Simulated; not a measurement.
# Calculated records

**Y2NOS MXene monolayer in a perpendicular field**

The cell holds 5 atoms: 1 S, 2 Y, 1 N and 1 O. Its edges and angles: a = 3.511 Å, b = 3.511 Å, c = 23.545 Å, α = 90.0°, β = 90.0°, γ = 120.0°. Vacuum lies along c.

```yaml
method: plane-wave DFT, PBE-D3(BJ), built-in PAW (and 1 further level or step)
program: unnamed code
settings_of_one_run: cutoff 420 eV, 18×18×1 k-mesh, smearing width 0.02585 eV, 1 layers, stack Y2NOS MXene monolayer
cost: 4 runs, 6.5 min in all on 2 threads of Intel Xeon Platinum 8375C at 2.90GHz (Ice Lake), shared host (the runs of this entry)
notes: The program’s warnings: xc potential rough in thin density. There is no gap over 0.03 eV, with or without the field. The first relaxation ran with spin and lost its moment, and the later runs have none; other magnetic states were not tried. Spin-orbit coupling is left out. The MXene’s terminations sit over the metal atoms of its far layer; the site over carbon or nitrogen, which some compounds prefer, was not run.
gap_without_field: none
work_function_upper_face: 6.06 eV
step_between_the_vacuum_levels: -1.22 eV
equivalent_conductor_thickness_atoms_held: 6.73 Å
```

The induced dipole equals that of a perfect conductor 6.73 Å thick, while the outer atoms lie 5.55 Å apart. The two faces differ: the vacuum level above lies 1.22 eV lower than the one below.

[Logs are printed without paths, hosts, clocks, repeated set-up lines and the standing remarks that a program may print on its own settings, such as how far it seeks lower states.]

[Hosts, paths, dates, database ids (printed as entryN), source tags and the programs' standing remarks are cut or masked in the printed files.]

[Maps of the electrostatic potential energy from the program leave out the sawtooth potential of an applied field or a dipole correction, so their vacuum need not be flat; planar profiles and work functions include it.]
